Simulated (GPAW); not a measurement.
# Hf2COS MXene monolayer in an electric field, part 2 of 3

How does Hf2COS MXene monolayer screen a perpendicular field?

GPAW 26.7.0; GPAW, PAW setups; layer in a repeated cell with vacuum, relaxation of atoms and in-plane cell (the session's first sound run).

So far, dipole along the normal (e·Å): step 2 (relaxing the atoms) 0.111; step 3 (plane waves, PBE) 0.0735.

### 4. In a field

Level of this step: GPAW, PAW setups; slab in vacuum (GPAW).

A uniform field along the normal polarises the slab; the atoms stay fixed, so this is the electronic response alone.

run.py

```python
import json
import numpy as np
from ase import Atoms
from gpaw import GPAW, PW
from gpaw.external import ConstantElectricField

slab = Atoms(
    ['S', 'Hf', 'C', 'Hf', 'O'],
    positions=[
        [-0.00000, 1.93033, 7.00000],
        [1.67171, 0.96516, 8.59983],
        [-0.00000, -0.00000, 9.92444],
        [-0.00000, 1.93033, 11.30779],
        [1.67171, 0.96516, 12.21068]],
    cell=[[3.34342, 0.0, 0.0], [-1.67171, 2.89549, 0.0], [0.0, 0.0, 19.2107]],
    pbc=[True, True, False])

slab.calc = GPAW(mode=PW(500), xc='PBE', kpts={'size': (12, 12, 1), 'gamma': True},
                 occupations={'name': 'fermi-dirac', 'width': 0.05}, nbands='160%',
                 convergence={'density': 1e-05}, maxiter=200,
                 poissonsolver={'dipolelayer': 'xy'},
                 external=ConstantElectricField(-0.2, [0, 0, 1]),
                 symmetry={'tolerance': 1e-3}, txt='slab.txt')
result = {}
energy = slab.get_potential_energy()
fermi = slab.calc.get_fermi_level()
v = slab.calc.get_electrostatic_potential().mean((0, 1)) - fermi
n = slab.calc.get_pseudo_density().mean((0, 1))
L = slab.cell[2, 2]
z = np.arange(len(v)) * L / len(v)
low, high = slab.positions[:, 2].min(), slab.positions[:, 2].max()
below, above = np.interp([low - 4.8, high + 4.8], z, v)
slopes = [np.interp(x, z, np.gradient(v, z)) for x in (low - 4.8, high + 4.8)]
eps = np.array([[slab.calc.get_eigenvalues(k, s) for k in range(len(slab.calc.get_ibz_k_points()))]
                for s in range(slab.calc.get_number_of_spins())]) - fermi
top, bottom = eps[eps < 0].max(), eps[eps > 0].min()
dipole = slab.get_dipole_moment()[2]
print(f'energy {energy:.4f} eV, Fermi level {fermi:.4f} eV, dipole {dipole:.5f} e A')
print(f'potential 4.8 A off the faces, from the Fermi level: lower {below:.4f} eV, upper {above:.4f} eV')
print(f'slope of the potential there: lower {slopes[0]:.5f}, upper {slopes[1]:.5f} eV/A')
print(f'nearest levels on the mesh: {top:.4f} and {bottom:.4f} eV')
print('magnetic moment', round(slab.get_magnetic_moment(), 3))
result.update(energy=energy, fermi=fermi, dipole=dipole, below=below, above=above, slopes=slopes, edges=[top, bottom],
              z=z.tolist(), v=v.tolist(), n=n.tolist(), positions=slab.positions.tolist(),
              forces=slab.get_forces(apply_constraint=False).tolist(), moments=slab.get_magnetic_moments().tolist())
json.dump(result, open('result.json', 'w'))
```

Launch:

```sh
> OMP_NUM_THREADS=1 OPENBLAS_NUM_THREADS=1 python run.py
```

The program printed:

```text
energy -41.7022 eV, Fermi level 0.2983 eV, dipole 0.00290 e A
potential 4.8 A off the faces, from the Fermi level: lower 5.3291 eV, upper 5.2741 eV
slope of the potential there: lower 0.00009, upper 0.00032 eV/A
nearest levels on the mesh: -0.1046 and 0.0120 eV
magnetic moment 0.0
```

The job ended after 4.5 min (1 thread of AMD EPYC 7R13 (Zen 3), shared host; peak memory 0.54 GiB).

This step gave:

| Item | Value |
| --- | --- |
| dipole along the normal | 0.002898 e·Å |
| levels nearest the Fermi level on the mesh | -0.1046, 0.01203 eV from the Fermi level |
| potential below the slab, the applied field's own ramp left out | 5.329 eV from the Fermi level |
| potential above the slab, the applied field's own ramp left out | 5.274 eV from the Fermi level |

The electrostatic potential energy of an electron (without an applied field's), less the Fermi level, planar mean oscillates, so the rows of the table below give means over windows of 1 Å about each position, cut where the curve ends. Its maxima inside the range that stand out by 2 % of the span (Å: eV): 7.7: -5.44, 9.5: -5.82, 10.4: -5.13. Its minima: 7.0: -16.6, 8.6: -20.6, 9.9: -9.53, 11.3: -20.9.

Table of electrostatic potential energy of an electron (without an applied field's), less the Fermi level, planar mean by z; means over each step:

```
z (Å)  electrostatic potential energy of an electron (without an applied field's), less the Fermi level, planar mean (eV)
    0                                                                                                                5.32
    1                                                                                                                5.33
    2                                                                                                                5.33
    3                                                                                                                5.33
    4                                                                                                                5.33
    5                                                                                                                5.22
    6                                                                                                                2.60
    7                                                                                                               -11.4
    8                                                                                                               -10.7
    9                                                                                                               -13.5
   10                                                                                                               -7.18
   11                                                                                                               -14.8
   12                                                                                                               -12.7
   13                                                                                                                2.62
   14                                                                                                                5.18
   15                                                                                                                5.27
   16                                                                                                                5.27
   17                                                                                                                5.27
   18                                                                                                                5.27
   19                                                                                                                5.28
```

Force by atom:

```
atom  x (eV/Å)  y (eV/Å)  z (eV/Å)   size
  S1     0.000     0.000     0.035  0.035
 Hf2     0.000     0.000    -0.081  0.081
  C3     0.000     0.000     0.095  0.095
 Hf4     0.000     0.000    -0.181  0.181
  O5     0.000     0.000     0.173  0.173
```

The dipole is now 0.00290 e Å, against 0.073 in the run without a field.

### 5. Field on

run.py, as its differences from that of step 4:

```diff
@@ -21,3 +21,3 @@
                  poissonsolver={'dipolelayer': 'xy'},
-                 external=ConstantElectricField(-0.2, [0, 0, 1]),
+                 external=ConstantElectricField(-0.1, [0, 0, 1]),
                  symmetry={'tolerance': 1e-3}, txt='slab.txt')
```

The program printed:

```text
energy -41.7043 eV, Fermi level 0.2857 eV, dipole 0.03825 e A
potential 4.8 A off the faces, from the Fermi level: lower 5.6786 eV, upper 4.9628 eV
slope of the potential there: lower 0.00009, upper 0.00031 eV/A
nearest levels on the mesh: -0.1094 and 0.0137 eV
magnetic moment 0.0
```

Run time: 3.6 min. Hardware: 1 thread; peak memory 0.54 GiB.

Numbers from this step:

| Property | Result |
| --- | --- |
| dipole along the normal | 0.03825 e·Å |
| levels nearest the Fermi level on the mesh | -0.1094, 0.01373 eV from the Fermi level |
| potential below the slab, the applied field's own ramp left out | 5.679 eV from the Fermi level |
| potential above the slab, the applied field's own ramp left out | 4.963 eV from the Fermi level |

The electrostatic potential energy of an electron (without an applied field's), less the Fermi level, planar mean oscillates, so the rows of the table below give means over windows of 1 Å about each position, cut where the curve ends. Its maxima inside the range that stand out by 2 % of the span (Å: eV): 7.7: -5.26, 9.5: -5.81, 10.4: -5.20. Its minima: 7.0: -16.3, 8.6: -20.5, 9.9: -9.55, 11.3: -21.1.

Electrostatic potential energy of an electron (without an applied field's), less the Fermi level, planar mean against z; means over each step:

z (Å), electrostatic potential energy of an electron (without an applied field's), less the Fermi level, planar mean (eV) and a bar from the least value:
```
        0        5.5 ##############################
        1        5.7 ##############################
        2        5.7 ##############################
        3        5.7 ##############################
        4        5.7 ##############################
        5        5.6 ##############################
        6        2.9 ##########################
        7      -11.1 ######
        8      -10.5 ######
        9      -13.4 ##
       10       -7.2 ###########
       11      -14.9 
       12      -12.9 ###
       13        2.3 #########################
       14        4.9 #############################
       15        5.0 #############################
       16        5.0 #############################
       17        5.0 #############################
       18        5.0 #############################
       19        5.0 #############################
```

Force by atom:

```
atom  x (eV/Å)  y (eV/Å)  z (eV/Å)   size
  S1     0.000     0.000     0.024  0.024
 Hf2     0.000     0.000    -0.054  0.054
  C3     0.000     0.000     0.066  0.066
 Hf4     0.000     0.000    -0.125  0.125
  O5     0.000     0.000     0.130  0.130
```

The dipole is now 0.0383 e Å, against 0.073 in the run without a field.

### 6. Field on

run.py, as its differences from that of step 5:

```diff
@@ -21,3 +21,3 @@
                  poissonsolver={'dipolelayer': 'xy'},
-                 external=ConstantElectricField(-0.1, [0, 0, 1]),
+                 external=ConstantElectricField(-0.05, [0, 0, 1]),
                  symmetry={'tolerance': 1e-3}, txt='slab.txt')
```

The program printed:

```text
energy -41.7067 eV, Fermi level 0.2792 eV, dipole 0.05592 e A
potential 4.8 A off the faces, from the Fermi level: lower 5.8536 eV, upper 4.8075 eV
slope of the potential there: lower 0.00009, upper 0.00031 eV/A
nearest levels on the mesh: -0.1119 and 0.0146 eV
magnetic moment 0.0
```

It took 3.5 min on 1 thread; peak memory 0.54 GiB.

### 7. Field on

run.py, as its differences from that of step 6:

```diff
@@ -21,3 +21,3 @@
                  poissonsolver={'dipolelayer': 'xy'},
-                 external=ConstantElectricField(-0.05, [0, 0, 1]),
+                 external=ConstantElectricField(0.05, [0, 0, 1]),
                  symmetry={'tolerance': 1e-3}, txt='slab.txt')
```

The program printed:

```text
energy -41.7141 eV, Fermi level 0.2659 eV, dipole 0.09126 e A
potential 4.8 A off the faces, from the Fermi level: lower 6.2043 eV, upper 4.4977 eV
slope of the potential there: lower 0.00008, upper 0.00031 eV/A
nearest levels on the mesh: -0.1170 and 0.0162 eV
magnetic moment 0.0
```

Run time: 4.1 min. Hardware: 1 thread; peak memory 0.54 GiB.

Table of electrostatic potential energy of an electron (without an applied field's), less the Fermi level, planar mean by z:

```
z (Å)  electrostatic potential energy of an electron (without an applied field's), less the Fermi level, planar mean (eV)
  0.0                                                                                                                5.35
  0.5                                                                                                                6.20
  1.0                                                                                                                6.20
  1.5                                                                                                                6.20
  2.0                                                                                                                6.20
  2.5                                                                                                                6.20
  3.0                                                                                                                6.20
  3.5                                                                                                                6.20
  4.0                                                                                                                6.20
  4.5                                                                                                                6.19
  5.0                                                                                                                6.13
  5.5                                                                                                                5.82
  6.0                                                                                                                4.29
  6.5                                                                                                               -2.66
  7.0                                                                                                               -15.8
  7.5                                                                                                               -6.28
  8.0                                                                                                               -8.52
  8.5                                                                                                               -19.8
  9.0                                                                                                               -13.4
  9.5                                                                                                               -5.82
 10.0                                                                                                               -9.23
 10.5                                                                                                               -5.86
 11.0                                                                                                               -16.4
 11.5                                                                                                               -19.7
 12.0                                                                                                               -13.4
 12.5                                                                                                               -4.66
 13.0                                                                                                                2.89
 13.5                                                                                                                4.20
 14.0                                                                                                                4.44
 14.5                                                                                                                4.49
 15.0                                                                                                                4.49
 15.5                                                                                                                4.50
 16.0                                                                                                                4.50
 16.5                                                                                                                4.50
 17.0                                                                                                                4.50
 17.5                                                                                                                4.50
 18.0                                                                                                                4.50
 18.5                                                                                                                4.50
 19.0                                                                                                                4.85
```

### 8. In a field

run.py, as its differences from that of step 7:

```diff
@@ -21,3 +21,3 @@
                  poissonsolver={'dipolelayer': 'xy'},
-                 external=ConstantElectricField(0.05, [0, 0, 1]),
+                 external=ConstantElectricField(0.1, [0, 0, 1]),
                  symmetry={'tolerance': 1e-3}, txt='slab.txt')
```

The program printed:

```text
energy -41.7191 eV, Fermi level 0.2591 eV, dipole 0.10892 e A
potential 4.8 A off the faces, from the Fermi level: lower 6.3799 eV, upper 4.3432 eV
slope of the potential there: lower 0.00007, upper 0.00030 eV/A
nearest levels on the mesh: -0.1196 and 0.0170 eV
magnetic moment 0.0
```

It took 5.4 min on 1 thread; peak memory 0.54 GiB.

The dipole is now 0.109 e Å, against 0.073 in the run without a field.

### 9. Field on

run.py, as its differences from that of step 8:

```diff
@@ -21,3 +21,3 @@
                  poissonsolver={'dipolelayer': 'xy'},
-                 external=ConstantElectricField(0.1, [0, 0, 1]),
+                 external=ConstantElectricField(0.2, [0, 0, 1]),
                  symmetry={'tolerance': 1e-3}, txt='slab.txt')
```

The program printed:

```text
energy -41.7319 eV, Fermi level 0.2450 eV, dipole 0.14424 e A
potential 4.8 A off the faces, from the Fermi level: lower 6.7317 eV, upper 4.0349 eV
slope of the potential there: lower 0.00006, upper 0.00030 eV/A
nearest levels on the mesh: -0.1248 and 0.0185 eV
magnetic moment 0.0
```

The job ended after 3.4 min (1 thread; peak memory 0.54 GiB).

(Continued in part 3 of 3.)

[Logs are printed without paths, hosts, clocks, repeated set-up lines and the standing remarks that a program may print on its own settings, such as how far it seeks lower states.]

[Hosts, paths, dates, database ids (printed as entryN), source tags and the programs' standing remarks are cut or masked in the printed files.]
